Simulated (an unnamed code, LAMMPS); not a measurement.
# Amorphous polyacrylonitrile (as short chains C14N4H18) at 480 K (108 atoms) in motion, part 3 of 4

How do the atoms of amorphous polyacrylonitrile (as short chains C14N4H18) at 480 K (108 atoms) move, and what local order do they keep?

unnamed code; Kohn-Sham DFT, PBE+D3(BJ), PAW (set soft_2), plane waves.

The cell: 42 C, 12 N and 54 H. The network of contacts between molecules at the start is that of the classical potential that made the cell. The density was typed from a rule of thumb and may lie off the real one at this temperature. Only the Γ point is sampled, in a cell whose shortest periodic width is 11 Å.

So far. Step 4 (Dynamics at 480 K): Over the second half of 200 fs the temperature averages 483 K with swings of 20 K r.m.s. The conserved energy stays within 0.17 meV/atom, peak to peak. From first frame to last H has the largest mean square displacement, 0.79 Å² at the end; the farthest move is 2.03 Å. The run spans 0.20 ps, too short for its means to be equilibrium values.

### 6. Single point at the last frame

The last frame is solved again with fuller output, to read the electronic structure of a thermally displaced geometry.

input.yaml reads:

```yaml
crystal:
  lattice:
    - [10.69066, 0.0, 0.0]
    - [0.0, 10.69066, 0.0]
    - [0.0, 0.0, 10.69066]
  atoms:
    - { symbol: C, position: [0.99896, 0.14711, 0.02778] }
    - { symbol: C, position: [0.0617, 0.26762, 0.07206] }
    - { symbol: C, position: [0.02838, 0.31666, 0.20706] }
    - { symbol: C, position: [0.89354, 0.33336, 0.20972] }
    - { symbol: "N", position: [0.78911, 0.32712, 0.18483] }
    - { symbol: C, position: [0.05993, 0.2223, 0.32026] }
    - { symbol: C, position: [0.0312, 0.27364, 0.44611] }
    - { symbol: C, position: [0.11503, 0.20012, 0.53011] }
    - { symbol: "N", position: [0.17201, 0.12466, 0.58485] }
    - { symbol: C, position: [0.89198, 0.25853, 0.49349] }
    - { symbol: C, position: [0.84245, 0.36724, 0.57488] }
    - { symbol: C, position: [0.91604, 0.3983, 0.68367] }
    - { symbol: "N", position: [0.9692, 0.4029, 0.78062] }
    - { symbol: C, position: [0.83221, 0.48803, 0.49177] }
    - { symbol: C, position: [0.70685, 0.50786, 0.43385] }
    - { symbol: C, position: [0.72639, 0.60137, 0.32581] }
    - { symbol: "N", position: [0.77193, 0.68188, 0.26377] }
    - { symbol: C, position: [0.60598, 0.55049, 0.51889] }
    - { symbol: H, position: [0.99807, 0.14522, 0.92343] }
    - { symbol: H, position: [0.04755, 0.06976, 0.06733] }
    - { symbol: H, position: [0.90178, 0.14122, 0.06423] }
    - { symbol: H, position: [0.15528, 0.26321, 0.0443] }
    - { symbol: H, position: [0.02062, 0.34402, 0.01883] }
    - { symbol: H, position: [0.089, 0.39708, 0.20326] }
    - { symbol: H, position: [0.99923, 0.14151, 0.29756] }
    - { symbol: H, position: [0.16066, 0.19509, 0.31873] }
    - { symbol: H, position: [0.07082, 0.37555, 0.46342] }
    - { symbol: H, position: [0.83127, 0.25279, 0.40482] }
    - { symbol: H, position: [0.855, 0.17678, 0.53331] }
    - { symbol: H, position: [0.75321, 0.32997, 0.62186] }
    - { symbol: H, position: [0.90391, 0.46849, 0.41669] }
    - { symbol: H, position: [0.8584, 0.57308, 0.54319] }
    - { symbol: H, position: [0.67862, 0.42234, 0.3785] }
    - { symbol: H, position: [0.52335, 0.48747, 0.51169] }
    - { symbol: H, position: [0.57076, 0.64655, 0.49711] }
    - { symbol: H, position: [0.64922, 0.56731, 0.60913] }
    - { symbol: C, position: [0.25144, 0.62878, 0.32976] }
    - { symbol: C, position: [0.13297, 0.69299, 0.34771] }
    - { symbol: C, position: [0.10824, 0.78304, 0.4645] }
    - { symbol: C, position: [0.98729, 0.83492, 0.46442] }
    - { symbol: "N", position: [0.88977, 0.88239, 0.45846] }
    - { symbol: C, position: [0.14076, 0.71529, 0.5926] }
    - { symbol: C, position: [0.18305, 0.77418, 0.7203] }
    - { symbol: C, position: [0.31732, 0.81339, 0.70665] }
    - { symbol: "N", position: [0.42119, 0.84, 0.70444] }
    - { symbol: C, position: [0.09802, 0.88551, 0.76558] }
    - { symbol: C, position: [0.01213, 0.85075, 0.88821] }
    - { symbol: C, position: [0.1056, 0.81498, 0.97787] }
    - { symbol: "N", position: [0.19247, 0.7848, 0.0319] }
    - { symbol: C, position: [0.92677, 0.72916, 0.86019] }
    - { symbol: C, position: [0.83392, 0.70362, 0.97312] }
    - { symbol: C, position: [0.77463, 0.82935, 0.00153] }
    - { symbol: "N", position: [0.70759, 0.91146, 0.02029] }
    - { symbol: C, position: [0.74473, 0.6015, 0.95868] }
    - { symbol: H, position: [0.25803, 0.55471, 0.39534] }
    - { symbol: H, position: [0.32583, 0.70337, 0.33483] }
    - { symbol: H, position: [0.26081, 0.5929, 0.22897] }
    - { symbol: H, position: [0.05822, 0.62035, 0.34716] }
    - { symbol: H, position: [0.10155, 0.76808, 0.27049] }
    - { symbol: H, position: [0.16977, 0.86325, 0.44953] }
    - { symbol: H, position: [0.20591, 0.64503, 0.5655] }
    - { symbol: H, position: [0.05169, 0.66065, 0.60356] }
    - { symbol: H, position: [0.18436, 0.69833, 0.79778] }
    - { symbol: H, position: [0.03379, 0.91575, 0.69975] }
    - { symbol: H, position: [0.15918, 0.96749, 0.79785] }
    - { symbol: H, position: [0.95981, 0.93941, 0.91311] }
    - { symbol: H, position: [0.98578, 0.64505, 0.86047] }
    - { symbol: H, position: [0.88543, 0.7486, 0.76543] }
    - { symbol: H, position: [0.8912, 0.68673, 0.05116] }
    - { symbol: H, position: [0.69371, 0.5747, 0.04466] }
    - { symbol: H, position: [0.68683, 0.61948, 0.87474] }
    - { symbol: H, position: [0.80785, 0.51936, 0.93641] }
    - { symbol: C, position: [0.39408, 0.54825, 0.92771] }
    - { symbol: C, position: [0.31393, 0.42842, 0.91097] }
    - { symbol: C, position: [0.35034, 0.34223, 0.79679] }
    - { symbol: C, position: [0.32032, 0.3924, 0.67792] }
    - { symbol: "N", position: [0.28438, 0.41835, 0.57804] }
    - { symbol: C, position: [0.49295, 0.31722, 0.78252] }
    [... 24 atom lines left out ...]
    - { symbol: H, position: [0.36706, 0.03679, 0.20626] }
    - { symbol: H, position: [0.49541, 0.96865, 0.1267] }
    - { symbol: H, position: [0.63965, 0.00999, 0.30409] }
    - { symbol: H, position: [0.47712, 0.85884, 0.45935] }
    - { symbol: H, position: [0.36119, 0.88937, 0.33535] }
    - { symbol: H, position: [0.51722, 0.81862, 0.30691] }
kpoints:
  mp_grid: { grid: [1, 1, 1] }
hamiltonian:
  xc: pbe
  dispersion: d3bj
scf:
  occupations: { method: gaussian, width: 0.05 }
output:
  forces: true
  stress: true
  populations: true
  dos:
    method: { smearing: { sigma: 0.08 } }
    de: 0.1
    projected: { site_lists: { C: [C], H: [H], "N": ["N"] } }
  eigenvalues: true
  write_density: true
  write_potential: true
  volumetric_format: npy
```

Run with:

```
dft run input.yaml --threads 4 --pin off --max-ram 8192MiB --backend cpu --events-out ev --progress --plain --runs-dir out
```

Numbers of over 12 decimals in the logs are rounded to 6 here.

Output:

```text
[...]
Crystal: 108 atoms, lattice volume = 1221.838 Å³
Basis set: ecut = 420 eV, 23847 PW (Γ), exchange–correlation on 144×144×144 points (8 copies of the dense FFT grid, shifted against one another)
Bands: 249, of which v1, the nominal top of the filled ones, is band 141 counted from 1 (140 counted from 0)
Symmetry: 1 space group operations
[...]
k-points: 1
[...]
SCF iter   1: F=—  HF=-16004.393573 eV  |F-HF|=—  |Δ(HF+E_count)|=         —  Δρ=5.07e-3  dr2=5.18e-1  ethr=1.77e-3  ⟨swp⟩=6.0  Hψ=1151  notcnv=0  defer=35
[...]
SCF iter  10: F=-16004.344114 eV  HF=-16004.344114 eV  |F-HF|=1.42e-8  |Δ(HF+E_count)|=   5.35e-8  Δρ=2.47e-6  dr2=8.43e-8  ethr=3.55e-11  ⟨swp⟩=18.0  Hψ=2150  notcnv=0
SCF 1 converged in 10 iterations: F = -16004.344114 eV  dr2 = 8.43e-8
[...]
WARN: The input density's exchange-correlation potential varies sharply where the density is thin. Do not read a vacuum level from v_tot or v_xc, or from such a field of the output density. On a cell that repeats whose density bears no net charge and no dipole along the vacuum's axis use v_es (v_loc + v_h of the components); [...]
SCF converged after 10 iterations
Free energy (F): -16004.344114 eV
[...]
Internal energy: -16004.344114 eV  (E = F + TS)
E sigma→0 (E₀):  -16004.344114 eV
Fermi energy:    0.623108 eV
[...]
--- Forces (eV/Å), atoms counted from 1 ---
  atom   1  C     -0.78760345     0.91409564     0.05616569
  atom   2  C     -3.07708730    -0.12661865    -0.08981551
  atom   3  C      1.25229141    -2.09969757     0.43609562
  atom   4  C      1.80748825     0.43552902    -0.77933282
  atom   5  N     -1.81055481     0.10882793     0.02162657
  atom   6  C      0.16833008     0.47172049    -2.67476869
  atom   7  C      0.76347595     0.67470920     3.26892242
  atom   8  C     -0.42405847    -0.74235280     0.27546277
  atom   9  N     -0.16332912     0.55951595    -0.15329272
  atom  10  C     -0.64124358     1.73226538    -2.21435661
  atom  11  C     -1.01683734     0.28957743    -0.11808746
  atom  12  C      1.54081493    -0.97313464     2.37991644
  atom  13  N     -0.78932752     0.46696792    -1.85867242
  atom  14  C      1.08986782    -0.77375091    -0.09482959
[...]
atom 107  H      0.75854145    -0.05040878     0.05492104
  atom 108  H     -0.50885386    -0.76681934    -0.45343590
  max |Σ_I F_I| component: 1.10e-4 eV/Å
--- Stress (GPa, compression-positive) ---
        1.246411      -0.925872       0.835031
       -0.925872      -1.235335       0.082378
        0.835031       0.082378      -1.725302
  P = ⅓ Tr σ = -0.5714 GPa (-5.714 kbar)
--- Band table (eV) ---
[...]
--- Löwdin populations: 108 sites ---
  site symbol       q [e]
     0      C      4.4658
     1      C      4.2593
     2      C      4.1492
[...]
107      H      0.7819
  spilling = 0.012618 (of n_electrons = 282.000000)
```

The job ended after 10 s (4 threads of Arm Neoverse V2, shared host; peak memory 1.1 GiB).

The program notes that the exchange-correlation potential is rough where the density is thin.

Read from the output:

* free energy: -16004.3441 eV
* free energy per atom: -148.1884 eV/atom
* SCF cycles: 10
* pressure: -0.5714 GPa
* r.m.s. force component: 1.247 eV/Å
* longest force: 6.8 eV/Å
* Fermi energy: 0.6231 eV
* gap (highest filled to lowest empty level): 5.656 eV
* spilling of the projection: 0.01262

Neighbours are counted within 1.34 Å (H-C), 1.85 Å (C-C), 1.62 Å (C-N), the cutoffs taken from the dynamics.

Length of the force by element and coordination:

| element | coordination | atoms | mean length of the force (eV/Å) | spread | least | most |
| --- | --- | --- | --- | --- | --- | --- |
| C | all | 42 | 2.61 | 1.26 | 0.448 | 6.80 |
| C | 2 | 12 | 2.66 | 1.61 | 0.595 | 6.80 |
| C | 4 | 30 | 2.58 | 1.08 | 0.448 | 4.99 |
| H | all | 54 | 1.19 | 0.609 | 0.150 | 2.62 |
| N | all | 12 | 1.84 | 1.12 | 0.361 | 4.19 |

Löwdin charges by element and coordination (they lack the spilled electrons, 0.033 e an atom on average):

| element | coordination | atoms | mean charge (e) | spread | least | most |
| --- | --- | --- | --- | --- | --- | --- |
| C | all | 42 | -0.116 | 0.221 | -0.466 | 0.227 |
| C | 2 | 12 | 0.195 | 0.0129 | 0.171 | 0.227 |
| C | 4 | 30 | -0.240 | 0.118 | -0.466 | -0.0919 |
| H | all | 54 | 0.202 | 0.0228 | 0.144 | 0.250 |
| N | all | 12 | -0.208 | 0.0126 | -0.238 | -0.182 |

States in the cell by windows of 1 eV, zero at the Fermi level; the larger projections on atomic orbitals stand beside the total:

| from (eV) | to (eV) | total | C p | N p | H s | C s |
| --- | --- | --- | --- | --- | --- | --- |
| -18 | -17 | 6.7 | 1.3 | 0.4 | 0.4 | 2.8 |
| -17 | -16 | 10.3 | 2.8 | 0.1 | 1.3 | 5.1 |
| -16 | -15 | 9.4 | 2.9 | 0.0 | 1.2 | 4.8 |
| -15 | -14 | 4.5 | 1.2 | 0.0 | 0.8 | 2.3 |
| -14 | -13 | 6.3 | 1.7 | 0.0 | 1.4 | 3.1 |
| -13 | -12 | 8.6 | 3.0 | 0.0 | 1.8 | 3.5 |
| -12 | -11 | 11.7 | 5.1 | 0.0 | 2.3 | 3.9 |
| -11 | -10 | 6.0 | 2.4 | 0.0 | 1.4 | 2.0 |
| -10 | -9 | 6.6 | 4.5 | 0.1 | 1.2 | 0.6 |
| -9 | -8 | 16.3 | 11.4 | 0.2 | 2.9 | 1.4 |
| -8 | -7 | 17.1 | 12.7 | 0.4 | 2.7 | 0.8 |
| -7 | -6 | 23.7 | 16.4 | 1.0 | 4.8 | 1.0 |
| -6 | -5 | 31.8 | 19.0 | 3.5 | 7.0 | 1.0 |
| -5 | -4 | 48.1 | 19.2 | 16.0 | 6.9 | 0.7 |
| -4 | -3 | 50.2 | 23.6 | 18.8 | 6.0 | 0.5 |
| -3 | -2 | 4.3 | 2.0 | 1.7 | 0.5 | 0.0 |
| -2 | 2 | 0.0 | 0.0 | 0.0 | 0.0 | 0.0 |
| 2 | 3 | 4.6 | 1.7 | 1.5 | 0.5 | 0.4 |
| 3 | 4 | 32.6 | 13.0 | 10.3 | 3.7 | 2.3 |
| 4 | 5 | 25.9 | 8.7 | 5.4 | 4.7 | 1.9 |

The curve was stored every 0.100 eV, coarse against its broadening of 0.08 eV, so these counts are rough.

Between -19 and -18 eV lie 21 more states.

The levels nearest the highest filled one (over half full), pooled over k-points and spins:

| level less the highest filled one (eV) | occupation |
| --- | --- |
| -0.368 | 2 |
| -0.296 | 2 |
| -0.251 | 2 |
| -0.204 | 2 |
| -0.0788 | 2 |
| 0 | 2 |
| 5.66 | 0 |
| 5.81 | 0 |
| 5.84 | 0 |
| 5.95 | 0 |
| 6.01 | 0 |
| 6.09 | 0 |

Electrostatic potential energy in the ac plane at fractional y = 0.333, with atoms of C and N and H within 0.2 Å of it. With pseudopotentials it is smooth inside the atoms' cores, unlike the true potential.

Values in eV, 13 rows by 16 columns, each cell a mean:
```
  1   4   4   4   3  -1   2   2  -6 -20   2   4   5   5   5   4
  6   6   5   4   1  -8  -3  -2  -6  -3   2   3   5   6   6   5
  3   6   5   4  -6 -46 -29 -33 -35  -1   3   4   5   5   4  -1
  4   5   5   4  -3 -17  -7 -12 -13   2   4   4   3   2  -3  -2
  4   5   5   4  -2  -7   1   4   4   5   4  -7 -19  -9  -8  -1
  3   3   4   5   3   4   5   6   6   6   5   0 -11 -39 -15   1
 -6  -4   3   5   6   6   6   6   6   6   5   4   2  -4  -5  -1
 -8  -3   3   5   6   6   6   6   6   5   4   4   4   3   1   0
  1   2   4   5   6   5   5   6   6   5   4   4   4   3   2   2
-24  -7   3   5   5 -15 -33  -3   5   5   5   4  -8 -13 -27 -11
-40 -17   2   5   5 -11 -28  -5   4   5   6  -1 -44 -41 -40 -21
 -5  -4   2   4   5   4   2   2   4   4   5   5  -5  -2   0   1
-26  -3   2   4   3  -1   2   3   2   1   4   5   5   5   5   1
```
Columns run along a (10.7 Å; values clipped at the 3rd and 97th percentile), rows up along c (10.7 Å). Atoms in or near the plane, at fractional coordinates: C at (0.03, 0.21), C at (0.89, 0.21), N at (0.79, 0.18), H at (0.02, 0.02), H at (0.75, 0.62), C at (0.35, 0.80), C at (0.49, 0.78), N at (0.38, 0.23), H at (0.57, 0.96).

Valence density in the ac plane at fractional y = 0.333, with atoms of C and N and H within 0.2 Å of it. It is the smooth field of the valence electrons, not physical close to the nuclei.

Ten steps, logarithmic in the rise over the least value, from '_' (0.0 e/Å³) to '@' (3.8 e/Å³), each cell a mean:
```
====--::......::--++++==::..::++####**--..______________..--
......______..::--====--::::--++####**==::....____________..
....________..::==++++++==--==******++--::::....______....::
--::..______..--++**####******##**++--::::::....____..::--==
++--..______..--++##%%%%%%##%%%%##++--........____..::==++**
++--..______..--++##%%######%%%%##++--..________..::--++****
==::..______..--++**##**++++******==::______....::--==++**++
--..________::--++****++----------::..__..::--======++**++==
::..______..::==++**++==::........______::==####********++--
............::==++++==--..______________..==####%%####**==::
::::::::....::--====--::..______________..::==**##%%%%**==--
==++++==::....::--::::..__________________..::==++####**++==
**####++--..__......________________________..::--++++++++++
**####++::..____________________________........--========++
==++++--..____________________________..........::::::::::--
------::..________..::::::..____________..........::::::::::
======--..______..--++**++==::..__________..::::--======----
**##**==::..__..::++##@@%%##==::..______..--==****######****
%%%%##++--..__..--++%%@@@@%%++--..______::++##@@@@@@%%%%%%%%
##%%##++--..____::==##%%%%##++--..____..--++%%@@@@@@%%%%####
******==--..____..::==++++++==::..______::==##%%%%##**++++++
++****++==::..____..::------::..________..::--======--::--==
####**++==--......::::::..............______............::++
####**==--::....::======::....--====--::________________::++
```
Columns run along a (10.7 Å), rows up along c (10.7 Å). Atoms in or near the plane, at fractional coordinates: C at (0.03, 0.21), C at (0.89, 0.21), N at (0.79, 0.18), H at (0.02, 0.02), H at (0.75, 0.62), C at (0.35, 0.80), C at (0.49, 0.78), N at (0.38, 0.23), H at (0.57, 0.96).

Mean Löwdin charges: C -0.12, H +0.20, N -0.21 e (they miss 1.3 % of the electrons, so they add up to more than the cell's charge).

Local excerpt of 12 atoms (numbers count through the whole input) about C88, which bears the longest force; x, y, z are measured from there.

| atom | x | y | z | distance (Å) | bonds | Löwdin charge (e) | Fx | Fy | Fz (eV/Å) |
| --- | --- | --- | --- | --- | --- | --- | --- | --- | --- |
| C88 | 0.00 | 0.00 | 0.00 | 0.00 | 2 | 0.20 | 0.97 | 4.52 | 4.99 |
| N89 | 0.23 | 0.81 | 0.87 | 1.21 | 1 | -0.24 | -1.03 | -2.68 | -3.05 |
| C87 | 0.04 | -1.02 | -0.96 | 1.40 | 4 | -0.10 | 1.64 | -0.25 | -0.19 |
| H105 | 1.23 | -1.00 | -1.09 | 1.92 | 1 | 0.23 | -1.99 | -1.07 | -0.07 |
| C86 | -0.60 | -0.65 | -2.26 | 2.43 | 4 | -0.25 | 0.65 | -0.55 | -2.44 |
| C90 | -0.66 | -2.31 | -0.51 | 2.46 | 4 | -0.43 | 1.10 | -0.45 | 1.04 |
| H106 | -0.51 | -2.62 | 0.57 | 2.73 | 1 | 0.21 | -0.22 | 0.75 | -0.82 |
| H103 | -1.68 | -0.72 | -2.13 | 2.81 | 1 | 0.19 | -0.14 | 0.35 | -0.22 |
| H107 | -1.75 | -2.29 | -0.75 | 2.98 | 1 | 0.18 | 0.76 | -0.05 | 0.05 |
| H102 | 0.88 | 0.91 | -2.78 | 3.05 | 1 | 0.24 | 1.01 | 0.23 | 0.06 |
| C83 | -0.14 | 0.68 | -2.97 | 3.05 | 4 | -0.14 | -2.68 | -1.32 | -1.07 |
| C84 | -1.00 | 1.67 | -2.42 | 3.10 | 2 | 0.19 | -0.61 | 4.13 | 2.09 |

The column of bonds counts only the pairs H-C within 1.34 Å, C-C within 1.85 Å, C-N within 1.62 Å; other neighbours, such as metal atoms beside each other in a compound, aren't counted, and periodic images can show an atom twice.

(Part 3 of 4 ends here.)

[Logs are printed without paths, hosts, clocks, repeated set-up lines and the standing remarks that a program may print on its own settings, such as how far it seeks lower states.]

[Hosts, paths, dates, database ids (printed as entryN), source tags and the programs' standing remarks are cut or masked in the printed files.]
